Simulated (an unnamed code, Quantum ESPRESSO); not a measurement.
**GaSb (111), zinc blende: a film clamped to its substrate**

A thin film takes the in-plane lattice of its substrate and is free along the normal. How do the free axis and the stress follow the misfit? The strained cell has c along the film normal; unstrained it is a = 4.3234 Å, b = 4.3234 Å, c = 10.5902 Å, α = 90.00°, β = 90.00°, γ = 120.00°, with 6 atoms.

Calculated with Quantum ESPRESSO 7.5, PBEsol, PseudoDojo 0.4.1 norm-conserving potentials, cutoff 1170 eV, Fermi–Dirac smearing 0.02 eV, k-mesh 7×7×3, no spin polarisation, no spin-orbit coupling.

Relaxed positions at 0 %:

```csv
atom,x,y,z
Sb,0.0000,0.0000,0.7500
Sb,0.3333,0.6667,0.0833
Sb,0.6667,0.3333,0.4166
Ga,0.0000,0.0000,0.0000
Ga,0.3333,0.6667,0.3334
Ga,0.6667,0.3333,0.6667
```

| ε∥ (%) | a (Å) | c (Å) | ε⊥ (%) | σ (GPa, tension positive) |
| --- | --- | --- | --- | --- |
| −3 | 4.1937 | 10.7374 | 1.390 | −4.03 |
| −1 | 4.2802 | 10.6302 | 0.378 | −1.26 |
| 0 | 4.3234 | 10.5854 | −0.045 | −0.06 |
| 1 | 4.3667 | 10.5294 | −0.574 | 1.02 |
| 2 | 4.4099 | 10.4789 | −1.050 | 2.06 |
| 3 | 4.4531 | 10.4278 | −1.533 | 2.97 |

**Question.** A film of this kind shows the reflection with d = c/9 at 2θ = 80.933° (Cu Kα1, λ = 1.5406 Å). What are its in-plane strain and stress?

Least squares with y = y0 + y1 ε + y2 ε² (ε in %) gives ε⊥ = −0.079 + (−0.4861) ε + (0.0006) ε² and σ = −0.06 + (1.164) ε + (−0.052) ε² GPa. The linear terms put the ratio of free to applied strain at −0.486 and the biaxial modulus at 116 GPa.

Bragg's law gives c = 9λ/(2 sin θ) = 10.6821 Å, so ε⊥ = 0.868 %. Solving the quadratic for the root near zero gives ε∥ = −1.94 % and σ = −2.52 GPa. The run was made at −2 % and its stress is −2.59 GPa.

The negative ε² term means that the crystal stiffens in compression and softens in tension.

The same fit over all rows at other levels or in other programs gives the strain ratio = −0.491 with PBEsol (Quantum ESPRESSO, GBRV) and −0.484 with PBEsol (unnamed code).

Measured cost of this study's runs, whether or not they are used above (PBEsol, GaSb), on shared hosts:

| program | run | atoms | k-mesh | cutoff | hardware | runs | wall time |
| --- | --- | --- | --- | --- | --- | --- | --- |
| unnamed code | cell relaxation | 2 | 8×8×8 | 600 eV | 8 threads of Arm Neoverse V1 | 1 | 3.9 s |
| unnamed code | cell relaxation | 6 | 7×7×3 | 600 eV | 8 threads of Arm Neoverse V1 | 2 | 11 to 19 s each |
| unnamed code | cell relaxation and bands | 6 | 7×7×3 | 600 eV | 8 threads of Arm Neoverse V1 | 5 | 23 to 32 s each |

[Logs are printed without paths, hosts, clocks, repeated set-up lines and the standing remarks that a program may print on its own settings, such as how far it seeks lower states.]
